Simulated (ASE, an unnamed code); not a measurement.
**Li-Al alloy (310) slab with Au (62 atoms): close-ups with forces and charges**

The cell holds 62 atoms: 45 Li, 9 Al and 8 Au. Its edges and angles: a = 10.530 Å, b = 11.641 Å, c = 23.217 Å, α = 90.0°, β = 90.0°, γ = 107.5°. It derives from Li (bcc) and Al. Bcc Li (a = 3.51 Å), (310) slab of 9 repeat layers, 3 x 2 surface cells, 12 Å of vacuum; 9 atoms Al at random; 8 Au on hollow sites; displaced by a Gaussian of 0.03 Å. Regions: slab, 54 atoms (45 Li and 9 Al); Au adsorbates, 8 atoms (8 Au). Vacuum lies along c.

Computed with the unnamed code: Kohn-Sham DFT, PBE+D3(BJ), PAW (set soft_2, large core), plane waves; cutoff 420 eV, k-mesh 2×2×1, cold smearing of 0.15 eV. Geometry: the geometry as built.

The whole cell was solved; only parts of it are printed.

A closer look about Li53, which has 13 bonded neighbours where the commonest count for Li is 14: 34 atoms, nearest first, numbered in the order of the input, with positions taken from that point.

| atom | x | y | z | distance (Å) | bonds | Fx | Fy | Fz (eV/Å) |
| --- | --- | --- | --- | --- | --- | --- | --- | --- |
| Li53 | 0.00 | 0.00 | 0.00 | 0.00 | 13 | -0.17 | 0.18 | 0.02 |
| Au59 | 1.76 | 0.74 | 1.65 | 2.52 | 8 | 0.15 | 0.19 | -0.57 |
| Au60 | -1.84 | 0.80 | 1.78 | 2.68 | 9 | 0.03 | 0.39 | -0.64 |
| Li18 | 1.71 | -2.20 | 1.02 | 2.97 | 11 | 0.22 | -0.03 | 0.72 |
| Li9 | -1.78 | -2.23 | 1.05 | 3.04 | 11 | -0.01 | -0.05 | 0.54 |
| Li52 | 1.73 | 2.25 | -1.15 | 3.06 | 14 | 0.16 | -0.07 | 0.03 |
| Li51 | -1.79 | -1.06 | -2.25 | 3.06 | 14 | -0.11 | -0.13 | -0.13 |
| Li24 | 1.73 | -1.10 | -2.28 | 3.06 | 14 | 0.02 | 0.10 | 0.03 |
| Li43 | -1.82 | 2.21 | -1.19 | 3.10 | 14 | 0.14 | -0.10 | 0.16 |
| Al26 | 3.46 | 0.00 | -0.06 | 3.46 | 13 | 0.22 | 0.13 | 0.08 |
| Li16 | -0.02 | -3.28 | -1.13 | 3.46 | 13 | -0.17 | -0.20 | -0.11 |
| Li50 | -0.04 | 1.13 | -3.32 | 3.51 | 14 | 0.11 | -0.04 | -0.21 |
| Li44 | -3.52 | 0.03 | -0.10 | 3.52 | 13 | -0.10 | 0.10 | 0.32 |
| Li45 | -0.03 | 3.36 | 1.16 | 3.56 | 11 | -0.06 | -0.42 | 0.42 |
| Li54 | 3.47 | 3.32 | 1.04 | 4.91 | 11 | 0.17 | -0.18 | 0.33 |
| Li27 | -3.49 | 3.34 | 1.04 | 4.94 | 11 | 0.06 | -0.22 | 0.66 |
| Li34 | 3.49 | -3.30 | -1.20 | 4.95 | 13 | -0.02 | 0.20 | -0.04 |
| Li23 | 3.44 | 1.10 | -3.44 | 4.99 | 14 | 0.00 | 0.06 | 0.09 |
| Li6 | -0.03 | 4.45 | -2.26 | 5.00 | 14 | 0.16 | 0.01 | 0.12 |
| Li7 | -3.56 | -3.31 | -1.21 | 5.01 | 13 | 0.15 | -0.21 | -0.21 |
| Li13 | -0.03 | -2.25 | -4.48 | 5.01 | 14 | 0.00 | 0.01 | -0.21 |
| Li41 | -3.53 | 1.14 | -3.40 | 5.03 | 14 | -0.11 | -0.20 | -0.19 |
| Au62 | 1.12 | -3.75 | 3.18 | 5.04 | 6 | -0.12 | 0.04 | -0.85 |
| Au57 | -1.23 | 3.66 | 3.34 | 5.11 | 5 | -0.33 | -0.16 | -0.97 |
| Au56 | -2.34 | -3.68 | 3.21 | 5.41 | 6 | 0.06 | -0.44 | -0.62 |
| Au61 | 5.21 | 0.75 | 1.79 | 5.56 | 8 | -0.13 | -0.02 | -1.11 |
| Au61 | -5.32 | 0.75 | 1.79 | 5.66 | 8 | -0.13 | -0.02 | -1.11 |
| Li36 | 5.22 | -2.20 | 1.09 | 5.76 | 11 | -0.05 | 0.06 | 0.55 |
| Li35 | 1.70 | -5.51 | 0.00 | 5.77 | 13 | -0.10 | 0.09 | 0.36 |
| Li32 | 1.70 | -4.41 | -3.37 | 5.80 | 14 | -0.09 | -0.05 | -0.19 |
| Al17 | -1.77 | -5.53 | -0.03 | 5.81 | 13 | -0.30 | 0.01 | -0.38 |
| Li8 | 1.65 | 5.57 | -0.03 | 5.81 | 13 | 0.32 | 0.08 | 0.24 |
| Li42 | 5.22 | -1.08 | -2.31 | 5.81 | 14 | 0.04 | 0.00 | -0.06 |
| Li25 | 5.25 | 2.24 | -1.17 | 5.83 | 14 | -0.28 | 0.06 | 0.07 |

The column of bonds counts only the pairs Li-Li within 3.95 Å, Li-Al within 3.95 Å, Li-Au within 3.95 Å, Al-Al within 3.95 Å, Al-Au within 3.95 Å, Au-Au within 3.95 Å; other neighbours, such as metal atoms beside each other in a compound, aren't counted, and periodic images can show an atom twice.

A closer look about Au61, which bears the longest force: 34 atoms, nearest first, numbered in the order of the input, with positions taken from that point.

| atom | x | y | z | distance (Å) | bonds | Fx | Fy | Fz (eV/Å) |
| --- | --- | --- | --- | --- | --- | --- | --- | --- |
| Au61 | 0.00 | 0.00 | 0.00 | 0.00 | 8 | -0.13 | -0.02 | -1.11 |
| Al26 | -1.75 | -0.75 | -1.85 | 2.66 | 13 | 0.22 | 0.13 | 0.08 |
| Li44 | 1.80 | -0.72 | -1.89 | 2.71 | 13 | -0.10 | 0.10 | 0.32 |
| Li36 | 0.00 | -2.95 | -0.70 | 3.03 | 11 | -0.05 | 0.06 | 0.55 |
| Li54 | -1.74 | 2.57 | -0.75 | 3.20 | 11 | 0.17 | -0.18 | 0.33 |
| Li27 | 1.83 | 2.59 | -0.75 | 3.26 | 11 | 0.06 | -0.22 | 0.66 |
| Li25 | 0.04 | 1.50 | -2.96 | 3.31 | 14 | -0.28 | 0.06 | 0.07 |
| Au59 | -3.46 | -0.01 | -0.14 | 3.46 | 8 | 0.15 | 0.19 | -0.57 |
| Au60 | 3.48 | 0.05 | -0.01 | 3.48 | 9 | 0.03 | 0.39 | -0.64 |
| Li42 | 0.01 | -1.83 | -4.11 | 4.49 | 14 | 0.04 | 0.00 | -0.06 |
| Li18 | -3.51 | -2.95 | -0.77 | 4.65 | 11 | 0.22 | -0.03 | 0.72 |
| Au58 | -1.75 | 4.07 | 1.43 | 4.65 | 5 | 0.01 | 0.53 | -0.91 |
| Au55 | -0.58 | -4.42 | 1.38 | 4.67 | 6 | -0.02 | -0.19 | -0.77 |
| Li9 | 3.54 | -2.98 | -0.74 | 4.68 | 11 | -0.01 | -0.05 | 0.54 |
| Li52 | -3.48 | 1.50 | -2.94 | 4.80 | 14 | 0.16 | -0.07 | 0.03 |
| Li43 | 3.50 | 1.46 | -2.98 | 4.82 | 14 | 0.14 | -0.10 | 0.16 |
| Al17 | 0.04 | 4.82 | -1.82 | 5.15 | 13 | -0.30 | 0.01 | -0.38 |
| Au57 | 4.09 | 2.91 | 1.55 | 5.26 | 5 | -0.33 | -0.16 | -0.97 |
| Li34 | -1.72 | -4.05 | -2.99 | 5.32 | 13 | -0.02 | 0.20 | -0.04 |
| Li7 | 1.76 | -4.06 | -3.00 | 5.35 | 13 | 0.15 | -0.21 | -0.21 |
| Li41 | 1.79 | 0.39 | -5.19 | 5.50 | 14 | -0.11 | -0.20 | -0.19 |
| Au56 | 2.98 | -4.43 | 1.42 | 5.52 | 6 | 0.06 | -0.44 | -0.62 |
| Li23 | -1.77 | 0.35 | -5.24 | 5.54 | 14 | 0.00 | 0.06 | 0.09 |
| Li53 | -5.21 | -0.75 | -1.79 | 5.56 | 13 | -0.17 | 0.18 | 0.02 |
| Li51 | 3.53 | -1.81 | -4.04 | 5.66 | 14 | -0.11 | -0.13 | -0.13 |
| Li53 | 5.32 | -0.75 | -1.79 | 5.66 | 13 | -0.17 | 0.18 | 0.02 |
| Li24 | -3.48 | -1.85 | -4.07 | 5.66 | 14 | 0.02 | 0.10 | 0.03 |
| Li33 | 1.78 | 3.66 | -4.04 | 5.73 | 14 | -0.13 | 0.16 | 0.02 |
| Al15 | -1.78 | 3.68 | -4.09 | 5.79 | 14 | 0.17 | 0.17 | 0.11 |
| Li45 | -5.24 | 2.61 | -0.63 | 5.89 | 11 | -0.06 | -0.42 | 0.42 |
| Li45 | 5.29 | 2.61 | -0.63 | 5.93 | 11 | -0.06 | -0.42 | 0.42 |
| Li35 | 3.51 | 4.84 | -1.80 | 6.24 | 13 | -0.10 | 0.09 | 0.36 |
| Au62 | -4.10 | -4.50 | 1.39 | 6.24 | 6 | -0.12 | 0.04 | -0.85 |
| Li8 | -3.56 | 4.82 | -1.82 | 6.26 | 13 | 0.32 | 0.08 | 0.24 |

The column of bonds counts only the pairs Li-Li within 3.95 Å, Li-Al within 3.95 Å, Li-Au within 3.95 Å, Al-Al within 3.95 Å, Al-Au within 3.95 Å, Au-Au within 3.95 Å; other neighbours, such as metal atoms beside each other in a compound, aren't counted, and periodic images can show an atom twice.

Local excerpt of 40 atoms (numbers count through the whole input) about Al29, picked at random; x, y, z are measured from there.

| atom | x | y | z | distance (Å) | bonds | Fx | Fy | Fz (eV/Å) |
| --- | --- | --- | --- | --- | --- | --- | --- | --- |
| Al29 | 0.00 | 0.00 | 0.00 | 0.00 | 11 | -0.17 | -0.10 | 0.45 |
| Li37 | 1.80 | 2.17 | -1.04 | 3.00 | 8 | -0.24 | 0.11 | 0.36 |
| Li19 | -1.73 | 2.21 | -1.13 | 3.02 | 8 | 0.22 | 0.01 | 0.29 |
| Li31 | 1.69 | 1.13 | 2.25 | 3.03 | 14 | 0.11 | 0.10 | -0.28 |
| Li13 | -1.75 | 1.06 | 2.26 | 3.05 | 14 | 0.00 | 0.01 | -0.21 |
| Li3 | 1.72 | -2.26 | 1.12 | 3.05 | 13 | -0.08 | 0.12 | -0.05 |
| Al30 | -1.76 | -2.27 | 1.09 | 3.07 | 13 | -0.02 | 0.27 | 0.00 |
| Li2 | 3.44 | -0.03 | -0.02 | 3.44 | 11 | 0.07 | -0.08 | 0.32 |
| Li11 | -3.51 | -0.01 | 0.04 | 3.51 | 11 | 0.06 | -0.22 | 0.22 |
| Al21 | -0.06 | 3.33 | 1.13 | 3.51 | 13 | 0.13 | -0.14 | 0.12 |
| Li32 | -0.02 | -1.10 | 3.36 | 3.53 | 14 | -0.09 | -0.05 | -0.19 |
| Li1 | -0.01 | -3.39 | -1.15 | 3.58 | 8 | -0.05 | 0.30 | 0.26 |
| Li5 | 3.52 | -1.08 | 3.30 | 4.94 | 14 | 0.21 | -0.07 | -0.07 |
| Al39 | 3.48 | 3.35 | 1.11 | 4.96 | 13 | 0.07 | -0.21 | 0.18 |
| Li48 | -3.53 | 3.31 | 1.10 | 4.96 | 13 | -0.02 | -0.19 | 0.16 |
| Li40 | 0.05 | -4.43 | 2.24 | 4.97 | 14 | -0.15 | 0.08 | -0.12 |
| Li24 | 0.01 | 2.21 | 4.45 | 4.97 | 14 | 0.02 | 0.10 | 0.03 |
| Li14 | -3.53 | -1.12 | 3.36 | 5.00 | 14 | -0.17 | -0.15 | -0.17 |
| Li28 | -3.55 | -3.34 | -1.11 | 5.00 | 8 | 0.00 | 0.29 | 0.38 |
| Li10 | 3.50 | -3.41 | -1.10 | 5.01 | 8 | 0.08 | 0.28 | 0.23 |
| Li23 | 1.72 | 4.41 | 3.29 | 5.76 | 14 | 0.00 | 0.06 | 0.09 |
| Li47 | -1.75 | 5.52 | 0.02 | 5.79 | 11 | 0.09 | -0.30 | 0.13 |
| Al4 | 5.24 | 1.14 | 2.20 | 5.79 | 14 | -0.06 | 0.11 | -0.10 |
| Li20 | 1.67 | 5.55 | -0.05 | 5.80 | 11 | 0.08 | -0.36 | 0.31 |
| Li34 | 1.77 | 0.00 | 5.53 | 5.81 | 13 | -0.02 | 0.20 | -0.04 |
| Li46 | -5.25 | 2.25 | -1.08 | 5.81 | 8 | -0.11 | 0.16 | 0.39 |
| Al12 | -5.26 | -2.21 | 1.10 | 5.81 | 13 | 0.13 | -0.06 | 0.20 |
| Al12 | 5.27 | -2.21 | 1.10 | 5.82 | 13 | 0.13 | -0.06 | 0.20 |
| Li38 | -1.74 | -5.56 | 0.04 | 5.83 | 11 | -0.12 | -0.05 | 0.16 |
| Al4 | -5.29 | 1.14 | 2.20 | 5.84 | 14 | -0.06 | 0.11 | -0.10 |
| Li46 | 5.28 | 2.25 | -1.08 | 5.84 | 8 | -0.11 | 0.16 | 0.39 |
| Li6 | 1.76 | -3.34 | 4.47 | 5.85 | 14 | 0.16 | 0.01 | 0.12 |
| Li47 | 1.76 | -5.58 | 0.02 | 5.85 | 11 | 0.09 | -0.30 | 0.13 |
| Li50 | -1.76 | 4.43 | 3.41 | 5.86 | 14 | 0.11 | -0.04 | -0.21 |
| Li16 | -1.74 | 0.03 | 5.61 | 5.87 | 13 | -0.17 | -0.20 | -0.11 |
| Li33 | -1.75 | -3.38 | 4.48 | 5.88 | 14 | -0.13 | 0.16 | 0.02 |
| Li42 | 3.50 | 2.23 | 4.42 | 6.06 | 14 | 0.04 | 0.00 | -0.06 |
| Li49 | 3.48 | -4.47 | 2.21 | 6.07 | 14 | 0.21 | 0.11 | 0.02 |
| Li22 | -3.47 | -4.45 | 2.27 | 6.08 | 14 | -0.16 | 0.19 | -0.07 |
| Li51 | -3.51 | 2.25 | 4.48 | 6.12 | 14 | -0.11 | -0.13 | -0.13 |

The column of bonds counts only the pairs Li-Li within 3.95 Å, Li-Al within 3.95 Å, Li-Au within 3.95 Å, Al-Al within 3.95 Å, Al-Au within 3.95 Å, Au-Au within 3.95 Å; other neighbours, such as metal atoms beside each other in a compound, aren't counted, and periodic images can show an atom twice.

Neighbours are counted within 3.95 Å (Li-Li), 3.95 Å (Li-Al), 3.95 Å (Li-Au), 3.95 Å (Al-Al), 3.95 Å (Al-Au), 3.95 Å (Au-Au), cutoffs set anew for this text.

Length of the force by element and coordination:

| element | coordination | atoms | mean length of the force (eV/Å) | spread | least | most |
| --- | --- | --- | --- | --- | --- | --- |
| Al | all | 9 | 0.299 | 0.107 | 0.157 | 0.490 |
| Al | 11 | 1 | 0.490 | 0 | 0.490 | 0.490 |
| Al | 13 | 6 | 0.297 | 0.0869 | 0.227 | 0.487 |
| Al | 14 | 2 | 0.210 | 0.0527 | 0.157 | 0.263 |
| Au | all | 8 | 0.875 | 0.164 | 0.619 | 1.12 |
| Au | 5 | 2 | 1.04 | 0.0028 | 1.04 | 1.05 |
| Au | 6 | 3 | 0.807 | 0.0424 | 0.762 | 0.864 |
| Au | 8 | 2 | 0.867 | 0.248 | 0.619 | 1.12 |
| Au | 9 | 1 | 0.753 | 0 | 0.753 | 0.753 |
| Li | all | 45 | 0.321 | 0.146 | 0.0717 | 0.750 |
| Li | 8 | 6 | 0.415 | 0.0412 | 0.364 | 0.480 |
| Li | 11 | 11 | 0.475 | 0.162 | 0.207 | 0.750 |
| Li | 13 | 9 | 0.292 | 0.0799 | 0.154 | 0.411 |
| Li | 14 | 19 | 0.217 | 0.0636 | 0.0717 | 0.313 |

The slab bears a dipole and has periodic images along its normal, so a spurious field crosses the vacuum.

Run time: 94 s on 4 threads of Arm Neoverse V2, shared host (unnamed code, SCF and DOS, PBE+D3(BJ), Li45Al9Au8, 62 atoms, k-mesh 2×2×1, cutoff 420 eV).

[Hosts, paths, dates, database ids (printed as entryN), source tags and the programs' standing remarks are cut or masked in the printed files.]
